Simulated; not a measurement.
# In2STe bilayer (AB) in a perpendicular field

Wanted: the out-of-plane response of the In2STe bilayer (AB). A positive field points along +c.

Program: an electronic-structure code. Level of theory: plane-wave DFT, PBE-D3(BJ), built-in PAW, in the first sound run; inputs show where later runs differ. Results are calculated unless marked as measured.

## 1. Starting point

The cell holds 8 atoms: 2 Te, 4 In and 2 S. Cell: a = 4.157 Å, b = 4.157 Å, c = 57.426 Å, α = 90.0°, β = 90.0°, γ = 120.0°. Regions: layer 1: In2STe, 4 atoms (1 Te, 2 In and 1 S); layer 2: In2STe, 4 atoms (1 Te, 2 In and 1 S). Vacuum lies along c.

## 2. Relaxation

The starting cell is a guess, so the in-plane lattice and the atoms are relaxed first, with the slab cut off from its images along the normal.

The input, input.yaml:

```yaml
crystal:
  lattice:
    - [4.1574, 0.0, 0.0]
    - [-2.0787, 3.6004140137, 0.0]
    - [0.0, 0.0, 57.4264889263]
  atoms:
    - { symbol: Te, position: [0.3333333333, 0.6666666667, 0.3848398259] }
    - { symbol: In, position: [0.0, 0.0, 0.4109460968] }
    - { symbol: In, position: [0.0, 0.0, 0.4604006264] }
    - { symbol: S, position: [0.3333333333, 0.6666666667, 0.4725736323] }
    - { symbol: Te, position: [0.6666666667, 0.3333333333, 0.5274263677] }
    - { symbol: In, position: [0.3333333333, 0.6666666667, 0.5535326385] }
    - { symbol: In, position: [0.3333333333, 0.6666666667, 0.6029871682] }
    - { symbol: S, position: [0.6666666667, 0.3333333333, 0.6151601741] }
  periodic: [true, true, false]
kpoints:
  mp_grid: { grid: [12, 12, 1] }
hamiltonian:
  xc: pbe
  dispersion: d3bj
scf:
  occupations: { method: fermi_dirac, width: 0.05 }
  convergence: { dr2_threshold: 1.0e-09 }
relax:
  f_tol: 0.004
  max_steps: 90
  cell: {}
output:
  write_potential: true
  write_density: true
  volumetric_format: npy
```

On the command line:

```console
dft run input.yaml --threads 8 --pin off --max-ram 12288MiB --backend cpu --events-out ev --progress --plain --runs-dir out
```

Numbers of over 12 decimals in the logs are rounded to 6 here.

Output:

```text
Warning: relax.cell: scf.convergence.dr2_threshold = 1e-9 eV is looser than the 1.48293753994e-10 eV advised for a relaxation that steers and ends on the stress (1e-10 eV for each atom of the cell: 8, times the square of relax.cell.stress_2d_tol = 0.05 N/m over 23.2 Å (the atoms' height at the walk's start and 5 Å past either face), 2.153e-2 GPa, over a crystal's default 0.05). What an SCF threshold leaves in a stress goes as its square root, and in the free energy as the threshold itself, and one threshold admits the most on a small cell: [figures from the program's tests cut] Set scf.convergence.dr2_threshold to 1.48293753994e-10 eV or tighter. [rest of the remark cut]
Engine: dft, x86_64-unknown-linux-gnu
Pseudopotentials: kind: paw
Pseudopotential: Te, paw, valence charge 16, recommended cutoff 420 eV (normal), Te.paw
Pseudopotential: In, paw, valence charge 13, recommended cutoff 420 eV (normal), In.paw
Pseudopotential: S, paw, valence charge 6, recommended cutoff 420 eV (normal), S.paw
Functional definition: PBE
  parameter kappa = 0.804
  parameter beta = 0.066725
  exchange = pbe_x(kappa = kappa, mu = beta*pi^2/3)
  correlation = pbe_c(beta = beta)
Crystal: 8 atoms, lattice volume = 859.580 Å³
Basis set: ecut = 420 eV, 16601 PW (Γ), exchange–correlation on 60×60×768 points (8 copies of the dense FFT grid, shifted against one another)
Bands: 58, of which v1, the nominal top of the filled ones, is band 48 counted from 1 (47 counted from 0)
Symmetry: 6 space group operations
Space group: P3m1 (ITA 156), of the structure as read, at distance tolerance 9.5e-5 Å
k-points: 19 of 144 (time reversal used)
Non-local potential: Te, projectors of the file, l = 0: 2, l = 1: 2, l = 2: 2, l = 3: 2
Non-local potential: In, projectors of the file, l = 0: 2, l = 1: 2, l = 2: 2, l = 3: 2
Non-local potential: S, projectors of the file, l = 0: 2, l = 1: 2, l = 2: 2
PAW form: soft (Blöchl's): semilocal exchange-correlation on the pseudo side does not see the compensation charge
PAW one-centre angular grid: Te, 590 points (default); XC on 64 Gauss nodes
PAW one-centre angular grid: In, 590 points (default); XC on 64 Gauss nodes
PAW one-centre angular grid: S, 110 points (default); XC on 64 Gauss nodes
Initial density: superposition of atomic densities (neutral atoms: chi_scale 0, normalization atom), corrected by the library's trained network
Initial wavefunctions: pseudopotential atomic-orbital guess
Functional: x = pbe(κ = 0.804, μ = 0.219515), c = pbe(β = 0.066725)
SCF iter   1: F=—  HF=-38160.190461 eV  |F-HF|=—  |Δ(HF+E_count)|=         —  Δρ=8.61e-4  dr2=4.11e-2  ethr=1.77e-3  ⟨swp⟩=13.6  Hψ=6277  notcnv=0  defer=17
preconditioner: auto → Resta (q_TF=auto, 1.893 Å⁻¹)  ε∞=1.7  [insulator: Δε(μ)=0.603 eV  Ē_g=13.292 eV  σ=0.050 eV  W_gap=0.99  n_scr=112 (ndim 8)  ℏωp=11.0 eV  f_vac=0.703  D(μ)=0.00/eV (n_scr^D=0)  ε∞_Penn≈1.7  vacuum switching on, ρ_ref=1.3e-2 e/Å³]
SCF iter   2: F=—  HF=-38160.203835 eV  |F-HF|=—  |Δ(HF+E_count)|=   1.34e-2  Δρ=1.07e-3  dr2=2.05e-1  ethr=4.29e-5  ⟨swp⟩=5.1  Hψ=3293  notcnv=0  defer=66
preconditioner: auto → LDOS  [insulator: Δε(μ)=0.215 eV  Ē_g=13.289 eV  σ=0.050 eV  W_gap=0.79  n_scr=112 (ndim 8)  ℏωp=11.0 eV  f_vac=0.703  D(μ)=0.14/eV (n_scr^D=2)  ε∞_Penn≈1.7  β→1.0]
SCF iter   3: F=—  HF=-38160.192802 eV  |F-HF|=—  |Δ(HF+E_count)|=   1.10e-2  Δρ=5.93e-4  dr2=1.77e-2  ethr=4.29e-5  ⟨swp⟩=3.9  Hψ=1425  notcnv=0  defer=66
SCF iter   4: F=—  HF=-38160.189724 eV  |F-HF|=—  |Δ(HF+E_count)|=   3.08e-3  Δρ=1.96e-4  dr2=2.50e-3  ethr=1.84e-5  ⟨swp⟩=2.5  Hψ=1685  notcnv=0  defer=71
SCF iter   5: F=—  HF=-38160.189516 eV  |F-HF|=—  |Δ(HF+E_count)|=   2.08e-4  Δρ=8.56e-5  dr2=2.96e-4  ethr=2.60e-6  ⟨swp⟩=2.9  Hψ=1662  notcnv=0  defer=71
SCF iter   6: F=—  HF=-38160.189499 eV  |F-HF|=—  |Δ(HF+E_count)|=   1.70e-5  Δρ=4.05e-5  dr2=1.12e-4  ethr=3.08e-7  ⟨swp⟩=2.8  Hψ=1532  notcnv=0  defer=71
SCF iter   7: F=—  HF=-38160.189498 eV  |F-HF|=—  |Δ(HF+E_count)|=   1.60e-6  Δρ=1.40e-5  dr2=1.89e-6  ethr=1.17e-7  ⟨swp⟩=2.4  Hψ=1486  notcnv=0  defer=71
SCF iter   8: F=—  HF=-38160.189288 eV  |F-HF|=—  |Δ(HF+E_count)|=   2.09e-4  Δρ=5.69e-6  dr2=9.11e-7  ethr=1.97e-9  ⟨swp⟩=3.2  Hψ=2428  notcnv=0  defer=71
SCF iter   9: F=—  HF=-38160.189289 eV  |F-HF|=—  |Δ(HF+E_count)|=   2.57e-7  Δρ=2.50e-6  dr2=8.97e-8  ethr=9.49e-10  ⟨swp⟩=2.6  Hψ=1553  notcnv=0  defer=71
SCF iter  10: F=—  HF=-38160.189289 eV  |F-HF|=—  |Δ(HF+E_count)|=   5.56e-8  Δρ=1.10e-6  dr2=1.21e-8  ethr=9.34e-11  ⟨swp⟩=2.9  Hψ=1899  notcnv=0  defer=71
SCF iter  11: F=—  HF=-38160.189289 eV  |F-HF|=—  |Δ(HF+E_count)|=   1.83e-8  Δρ=4.19e-7  dr2=1.25e-9  ethr=1.26e-11  ⟨swp⟩=3.1  Hψ=1965  notcnv=0  defer=70
SCF iter  12: F=-38160.189289 eV  HF=-38160.189289 eV  |F-HF|=5.31e-10  |Δ(HF+E_count)|=   4.78e-9  Δρ=1.26e-7  dr2=2.08e-10  ethr=1.04e-12  ⟨swp⟩=10.4  Hψ=7569  notcnv=0
SCF 1 converged in 12 iterations: F = -38160.189289 eV  dr2 = 2.08e-10
  greatest PAW one-centre occupation: 0.998 electrons in one spin orbital (limit 2), on the Te atom at site 4 (counted from 0), in its partial waves of l = 2
relax step   1: F+E_penalty+E_count = -38160.18928865 eV  Δ(F+E_penalty+E_count) = +0.000e0 eV  max|allowed force component| = 1.250e0 eV/Å  Δτ_max = 0.0000 Å  P = +3.645 N/m  Ω = 859.580 Å³  fix = [c, alpha, beta]  reactions: c +0.000 N/m  (12 SCF iters, accepted)
Crystal: 8 atoms, lattice volume = 861.651 Å³
Basis set: ecut = 420 eV, 16613 PW (Γ), exchange–correlation on 60×60×768 points (8 copies of the dense FFT grid, shifted against one another)
Initial density: handed on by an earlier stage of this run
Initial wavefunctions: those handed on with the density
iter 1 solved again at ethr=6.65e-4 eV; its pass at ethr=3.10e-3 eV (dr2=6.38e-1 eV) is discarded
SCF iter   1: F=—  HF=-38160.664875 eV  |F-HF|=—  |Δ(HF+E_count)|=         —  Δρ=3.43e-3  dr2=6.33e-1  ethr=6.65e-4  ⟨swp⟩=3.1  Hψ=6517  notcnv=0
preconditioner: auto → Resta (q_TF=auto, 1.893 Å⁻¹)  ε∞=1.7  [insulator: Δε(μ)=0.541 eV  Ē_g=13.177 eV  σ=0.050 eV  W_gap=0.99  n_scr=112 (ndim 8)  ℏωp=11.0 eV  f_vac=0.703  D(μ)=0.00/eV (n_scr^D=0)  ε∞_Penn≈1.7  vacuum switching on, ρ_ref=1.3e-2 e/Å³]
SCF iter   2: F=—  HF=-38160.902989 eV  |F-HF|=—  |Δ(HF+E_count)|=   2.38e-1  Δρ=4.88e-3  dr2=6.78e0  ethr=6.59e-4  ⟨swp⟩=7.3  Hψ=3244  notcnv=0  defer=46  recentre
preconditioner: auto → LDOS  [metal: Δε(μ)=0.075 eV  Ē_g=13.000 eV  σ=0.050 eV  W_gap=0.34  n_scr=112 (ndim 8)  ℏωp=11.0 eV  f_vac=0.703  D(μ)=1.95/eV (n_scr^D=10)  β→1.0]
[...]
relax step   4: F+E_penalty+E_count = -38160.61436827 eV  Δ(F+E_penalty+E_count) = -1.078e-2 eV  max|allowed force component| = 6.984e-2 eV/Å  Δτ_max = 0.1384 Å  P = -0.487 N/m  Ω = 840.725 Å³  energy of the carried Pulay correction = +1.092e-3 eV  fix = [c, alpha, beta]  reactions: c -0.000 N/m  (12 SCF iters, accepted)
[...]
relax step   5: F+E_penalty+E_count = -38160.61827625 eV  Δ(F+E_penalty+E_count) = -3.908e-3 eV  max|allowed force component| = 1.689e-2 eV/Å  Δτ_max = 0.0487 Å  P = -0.219 N/m  Ω = 838.444 Å³  energy of the carried Pulay correction = +1.226e-3 eV  fix = [c, alpha, beta]  reactions: c -0.000 N/m  (12 SCF iters, accepted)
[...]
relax step   6: F+E_penalty+E_count = -38160.61879949 eV  Δ(F+E_penalty+E_count) = -5.232e-4 eV  max|allowed force component| = 5.902e-3 eV/Å  Δτ_max = 0.0145 Å  P = -0.012 N/m  Ω = 836.874 Å³  energy of the carried Pulay correction = +1.319e-3 eV  fix = [c, alpha, beta]  reactions: c -0.000 N/m  (10 SCF iters, accepted)
[...]
relax step   7: F+E_penalty+E_count = -38160.61882252 eV  Δ(F+E_penalty+E_count) = -2.304e-5 eV  max|allowed force component| = 9.316e-4 eV/Å  Δτ_max = 0.0039 Å  P = +0.002 N/m  Ω = 836.730 Å³  energy of the carried Pulay correction = +1.328e-3 eV  fix = [c, alpha, beta]  reactions: c +0.000 N/m  (9 SCF iters, accepted)
Initial wavefunctions: pseudopotential atomic-orbital guess (no wavefunctions were taken with the density)
iter 1 solved again at ethr=8.63e-7 eV; its pass at ethr=3.10e-3 eV (dr2=8.28e-4 eV) is discarded
SCF iter   1: F=—  HF=-38160.617428 eV  |F-HF|=—  |Δ(HF+E_count)|=         —  Δρ=2.13e-5  dr2=7.12e-7  ethr=8.63e-7  ⟨swp⟩=5.4  Hψ=10943  notcnv=0
eigensolver tolerance schedule: the retry pair's looser diagonalisation over-reported the residual by 1162.85 of it (diagonalisation noise at 0.48 of the residual, at the tolerance the schedule requests for it); recorded, not acted on — ethr = c·dr2/N_el stays at c = 1.0e-1
preconditioner: auto → Resta (q_TF=auto, 1.902 Å⁻¹)  ε∞=1.7  [insulator: Δε(μ)=0.497 eV  Ē_g=13.190 eV  σ=0.050 eV  W_gap=0.98  n_scr=112 (ndim 8)  ℏωp=11.2 eV  f_vac=0.697  D(μ)=0.01/eV (n_scr^D=0)  ε∞_Penn≈1.7  vacuum switching on, ρ_ref=1.3e-2 e/Å³]
SCF iter   2: F=—  HF=-38160.617550 eV  |F-HF|=—  |Δ(HF+E_count)|=   1.22e-4  Δρ=9.97e-6  dr2=3.32e-7  ethr=7.41e-10  ⟨swp⟩=4.6  Hψ=3171  notcnv=0
SCF iter   3: F=—  HF=-38160.617550 eV  |F-HF|=—  |Δ(HF+E_count)|=   3.30e-7  Δρ=4.93e-6  dr2=2.31e-6  ethr=3.46e-10  ⟨swp⟩=3.3  Hψ=2200  notcnv=0  recentre
SCF iter   4: F=—  HF=-38160.617550 eV  |F-HF|=—  |Δ(HF+E_count)|=   1.63e-7  Δρ=2.46e-6  dr2=9.06e-8  ethr=3.46e-10  ⟨swp⟩=2.8  Hψ=1506  notcnv=0
SCF iter   5: F=—  HF=-38160.617550 eV  |F-HF|=—  |Δ(HF+E_count)|=   6.81e-9  Δρ=6.91e-7  dr2=1.00e-8  ethr=9.44e-11  ⟨swp⟩=2.6  Hψ=1578  notcnv=0
SCF iter   6: F=—  HF=-38160.617550 eV  |F-HF|=—  |Δ(HF+E_count)|=  6.98e-10  Δρ=2.66e-7  dr2=3.04e-9  ethr=1.05e-11  ⟨swp⟩=2.7  Hψ=1677  notcnv=0
SCF iter   7: F=-38160.617550 eV  HF=-38160.617550 eV  |F-HF|=5.82e-11  |Δ(HF+E_count)|=  4.37e-10  Δρ=1.59e-7  dr2=1.94e-10  ethr=1.04e-12  ⟨swp⟩=12.4  Hψ=8619  notcnv=0
SCF 8 converged in 7 iterations: F = -38160.617550 eV  dr2 = 1.94e-10
relax step   8: F+E_penalty+E_count = -38160.61754969 eV  Δ(F+E_penalty+E_count) = +1.273e-3 eV  max|allowed force component| = 1.024e-3 eV/Å  Δτ_max = 0.0000 Å  P = -0.001 N/m  Ω = 836.730 Å³  fix = [c, alpha, beta]  reactions: c -0.000 N/m  stress off target by 8.78e-4 N/m on what of the cell is left free  SCF on the basis re-selected at this cell (its energy is not comparable with the rows above)  (7 SCF iters)
basis re-selected at this cell: Δ(F+E_penalty+E_count) = +1.273e-3 eV, ΔP = -0.003 N/m vs the last step (what re-selecting the basis moved, of the pressure what is left beyond the Pulay correction that the steps carried, after the strain that the cell walked since its last selection, with what the two solves' SCF thresholds leave and, on support functions, any second-order correction that the steps lacked; it is no m [...]
WARN: The output density's exchange-correlation potential varies sharply where the density is thin. Do not read a vacuum level from v_tot or v_xc, or from such a field of the output density. On a cell that repeats whose density bears no net charge and no dipole along the vacuum's axis use v_es (v_loc + v_h of the components); under efield.dipole_correction with no amplitude use v_es + v_field, which holds any externa [...]
SCF converged after 7 iterations
Free energy (F): -38160.617550 eV
Harris-Foulkes:  -38160.617550 eV  (|F-HF|=5.82e-11)
Internal energy: -38160.617448 eV  (E = F + TS)
E sigma→0 (E₀):  -38160.617499 eV
Entropy (-TS):   -0.000101 eV (-0.013 meV/atom)
Fermi energy:    -4.951150 eV
--- Per-component energies (eV) ---
  E_band       = -1980.314013
  E_kinetic    = 1543.343814
  E_local      = -521595.405459  (includes V_loc(G=0)·N_el)
  E_nonlocal   = 905.775369
  E_hartree    = 259964.025087
  E_xc         = -1302.078474
  E_vxc        = -777.601174  (∫ρ·V_xc dr)
  E_paw        = -27145.683833  (= ΣΔE_a)
  E_vpaw       = -1984.473270  (= ΣTr[D̂ρ^β])
  E_aug_tail   = -0.000248  (compensation charges beyond the density's cutoff)
  E_ewald      = 249471.532519
  E_disp       = -2.126223  (pairwise vdW)
  E_smearing   = -0.000101  (= −TS)
  E_closure    = 0.000000  (closes the sum)
  Σ components = -38160.617550   (vs F -38160.617550, Δ=0.00e0)
--- Forces (eV/Å), atoms counted from 1 ---
  atom   1  Te     0.00000000    -0.00000000     0.00031467
  atom   2  In     0.00000000     0.00000000    -0.00006552
  atom   3  In     0.00000000     0.00000000    -0.00052135
  atom   4  S      0.00000000     0.00000000     0.00018360
  atom   5  Te     0.00000000    -0.00000000     0.00022991
  atom   6  In     0.00000000    -0.00000000     0.00025993
  atom   7  In     0.00000000     0.00000000    -0.00102447
  atom   8  S      0.00000000     0.00000000     0.00062295
  max |Σ_I F_I| component: 2.81e-7 eV/Å
--- 2D stress c σ (N/m, compression-positive) ---
       -0.000878       0.000000      -0.000000
        0.000000      -0.000878      -0.000000
       -0.000000      -0.000000      -0.000000
  P = ½ c Tr σ = -0.0009 N/m
--- Band table (eV; the first three rows and the last of 19) ---
  k-point 0: bands = [... 44 lower, -5.5116, -5.5116, -5.2253, -5.2253, -4.7280, -3.9928, -2.7624, -2.2671, ... 6 higher]
  k-point 1: bands = [... 44 lower, -5.7012, -5.6241, -5.4773, -5.3349, -4.3848, -3.8039, -2.4054, -1.9849, ... 6 higher]
  k-point 2: bands = [... 44 lower, -6.0328, -5.8999, -5.6047, -5.5303, -3.8631, -3.4375, -2.5730, -2.2076, ... 6 higher]
  k-point 18: bands = [... 44 lower, -7.2035, -7.1588, -6.8334, -6.6952, -3.5635, -3.4158, -3.0380, -2.8144, ... 6 higher]
  the weakly bound empty levels are not read free of the cell's end (no_gap_told)
--- Relaxed structure (7 steps of the walk, 7 accepted, 1 SCFs on fresh bases) ---
  F+E_penalty+E_count = -38160.61754969 eV   max|allowed force component| = 1.024e-3 eV/Å   (the final SCF, on the basis selected at the relaxed cell)
  cell:  # Å, volume = 836.7300 Å³
    - [4.101769, -4.117504879618725e-18, 0]
    - [-2.050885, 3.552236, 0]
    - [0, 0, 57.4264889263]
  atoms:
    - { symbol: Te, position: [0.333333, 0.666667, 0.382001] }
    - { symbol: In, position: [-1.8503717076008887e-17, -3.238150488543893e-17, 0.408443] }
    - { symbol: In, position: [-1.8503717076008887e-17, -3.238150488543893e-17, 0.457083] }
    - { symbol: S, position: [0.333333, 0.666667, 0.475497] }
    - { symbol: Te, position: [0.666667, 0.333333, 0.527488] }
    - { symbol: In, position: [0.333333, 0.666667, 0.553876] }
    - { symbol: In, position: [0.333333, 0.666667, 0.602541] }
    - { symbol: S, position: [0.666667, 0.333333, 0.620937] }
```

Wall time 92 s (8 threads of Intel Xeon at 2.60GHz (Ice Lake), shared host); peak memory 2.7 GiB; 12 min of CPU time.

The steps of the relaxation:

| step | energy less that of the first step (eV) | largest force component (eV/Å) | volume (Å³) |
| --- | --- | --- | --- |
| 1 | 0.0000 | 1.2498 | 859.58 |
| 2 | -0.3904 | 0.2570 | 861.65 |
| 3 | -0.4143 | 0.1741 | 843.13 |
| 4 | -0.4251 | 0.0698 | 840.73 |
| 5 | -0.4290 | 0.0169 | 838.44 |
| 6 | -0.4295 | 0.0059 | 836.87 |
| 7 | -0.4295 | 0.0009 | 836.73 |
| 8* | -0.4283 | 0.0010 | 836.73 |

Relaxation steps marked * repeat the geometry before them on a plane-wave basis chosen anew for their cell, so energy and pressure can jump there.

Forces are held to the 6 operations that the run works with; a distortion that breaks them can't arise in this run.

| cell as run | before | after | change |
| --- | --- | --- | --- |
| a (Å) | 4.157 | 4.102 | -1.3 % |
| b (Å) | 4.157 | 4.102 | -1.3 % |

The atoms that moved most (Å, along periodic axes as changes of fractional coordinates times the final cell, across vacuum about the mean position):

| atom | dx | dy | dz | length |
| --- | --- | --- | --- | --- |
| S8 | 0.000 | 0.000 | 0.332 | 0.332 |
| In3 | 0.000 | 0.000 | -0.191 | 0.191 |
| S4 | 0.000 | 0.000 | 0.168 | 0.168 |
| Te1 | 0.000 | 0.000 | -0.163 | 0.163 |
| In2 | 0.000 | 0.000 | -0.144 | 0.144 |
| In7 | 0.000 | 0.000 | -0.026 | 0.026 |
| In6 | 0.000 | 0.000 | 0.020 | 0.020 |

Numbers from this step:

```yaml
energy_at_zero_smearing: -38160.6175 eV
```

The lattice constant a goes from 4.157 to 4.102 Å.

(Continued in part 2 of 4.)

[Logs are printed without paths, hosts, clocks, repeated set-up lines and the standing remarks that a program may print on its own settings, such as how far it seeks lower states.]

[Hosts, paths, dates, database ids (printed as entryN), source tags and the programs' standing remarks are cut or masked in the printed files.]

[Maps of the electrostatic potential energy from the program leave out the sawtooth potential of an applied field or a dipole correction, so their vacuum need not be flat; planar profiles and work functions include it.]
